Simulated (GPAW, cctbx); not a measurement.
# KCoF3: what bonding does to one electron reflection, worked out

KCoF3, Pm-3m (no. 221), a = 4.0843 Å, b = 4.0843 Å, c = 4.0843 Å, α = 90.00°, β = 90.00°, γ = 90.00°.

```csv
atom,mult.,x,y,z
Co1,1,1/2,1/2,1/2
K1,1,0,0,0
F1,3,0,1/2,1/2
```

The structure was built from the perovskite structure type, with a starting volume within about 10 % of a database entry's, and then relaxed; it need not be the stable form.

A DFT run (GPAW, PBE, 550 eV, 5×5×5 k-points, Fermi–Dirac width 0.05 eV, spin-polarised) gives the static X-ray structure factor of 010 as 15.983 e for the conventional cell; superposed free atoms give 15.809 e. **Problem.** Find the Fourier component V of the crystal potential and the two-beam extinction distance at 80 kV in both cases.

**1. Geometry**

The cell volume is Ω = 68.13 Å³ and d(010) = 4.0843 Å, so g = 1/d = 0.2448 Å⁻¹.

**2. The nuclei**

Electrons feel nuclei as well as electrons, so the nuclear charges are summed with the same phases.

Phase sums Σ exp(2πi h·x), turned so that the total is real and positive: Co +1.000, K -1.000, F +1.000. Then F_Z = 27 × (+1.000) + 19 × (-1.000) + 9 × (+1.000) = 17.00 e. The electron term has the same sign for this reflection.

**3. Mott–Bethe**

Poisson's equation, term by term, gives V = (e/4πε₀)(F_Z − F)/(πΩg²), with e/4πε₀ = 14.3996 V Å.

The prefactor is 14.3996 × 4.0843²/(π × 68.13) = 1.12223 V per electron. Free atoms: (17.00 − 15.809) × 1.12223 = 1.337 V. Crystal: (17.00 − 15.983) × 1.12223 = 1.141 V. F changes by +1.10 % and V by -14.6 %: the same 0.17 e is measured against F_Z − F = 1.2 e in place of F = 15.8 e.

**4. Extinction distance**

In the two-beam case ξ = 1/(λU) with U = 2γm₀eV/h², that is ξ = 150.41 V Å²/(γλV).

At 80 kV, λ = 0.04176 Å and γ = 1.1566. Free atoms: ξ = 2330 Å. Crystal: ξ = 2729 Å. The thickness fringes go as sin²(πt/ξ), so the two patterns slip by a quarter of a period when t|1/ξ₁ − 1/ξ₀| = 1/4, at t ≈ 399 nm. Thermal motion, absorption and many-beam coupling, left out here, change a real pattern.

**5. Answer**

V(010) is 1.14 V against 1.34 V, and ξ is 2729 against 2330 Å. Limits: static atoms, two beams; a ferromagnetic start is the only order tried, and the real ground state may be antiferromagnetic or insulating; no Hubbard U on Co.

Wall times of the underlying runs (KCoF3), on shared hosts:

| program | run | level | atoms | k-mesh | cutoff | hardware | wall time |
| --- | --- | --- | --- | --- | --- | --- | --- |
| GPAW | relaxation | PBE, spin-polarised | 5 | 4×4×4 | 900 eV | 4 MPI ranks of Intel Xeon Platinum 8581C at 2.10GHz (Emerald Rapids) | 38 s |
| GPAW | SCF and density | PBE, spin-polarised | 5 | 5×5×5 | 550 eV | 4 MPI ranks of Intel Xeon Platinum 8581C at 2.10GHz (Emerald Rapids) | 10 s |
| cctbx | structure factors | – | – | – | – | 1 thread of Intel Xeon Platinum 8581C at 2.10GHz (Emerald Rapids) | 0.26 s |

Each time is that of one step. Some steps read the files of earlier runs, which need not all be listed here.

[Outputs are excerpts: Python notices, other lines and further rows are left out; steps that failed or that the build refused (PBEsol, TPSS) are not shown.]

[Logs are printed without paths, hosts, clocks, repeated set-up lines and the standing remarks that a program may print on its own settings, such as how far it seeks lower states.]
